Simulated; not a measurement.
### Tc(0001) / 5.0 Å / 2 layers Al(111) / 5.0 Å / Tc(0001): current against voltage

The cell holds 26 atoms: 24 Tc and 2 Al. Its edges and angles: a = 2.740 Å, b = 2.740 Å, c = 74.928 Å, α = 90.0°, β = 90.0°, γ = 120.0°. It derives from Tc and Al. Regions: left lead, 12 atoms (12 Tc); right lead, 12 atoms (12 Tc); film, 2 atoms (2 Al). Vacuum lies along c.

* method: plane-wave DFT, PBE, PAW files; density and current solved under bias between two reservoirs (Landauer), atoms on ideal sites; PAW set dft+soft_1
* program: unnamed code
* settings of one run: cutoff 500 eV, 8×8×1 k-mesh, Fermi-Dirac occupations, smearing width 0.1 eV, lead face Tc(0001), film Al(111), film layers 2, gap left 5 Å, gap right 5 Å, PAW set dft+soft 1
* cost: 2 runs, 19 min in all on 4 threads of AMD EPYC 9R14 (Zen 4), shared host (the runs of this entry)
* notes: The program’s warnings: xc potential rough in thin density. On every other k-point the current without the probe differs by up to 31 % (at 0.5 V), so the mesh isn’t converged.
* conductance at 0 V, with the probe: 5.6e13 S/m²
* current density at 0.5 V, with the probe: 1.05e13 A/m²
* voltage drop at 0.5 V, with the probe: 0.493 V

With the voltage probe the junction passes 1.0e13 A/m² at 0.5 V and has a conductance of 5.6e13 S/m² at 0 V. With 0.047 G0 per surface cell the junction is in the tunnelling regime.

[Hosts, paths, dates, database ids (printed as entryN), source tags and the programs' standing remarks are cut or masked in the printed files.]
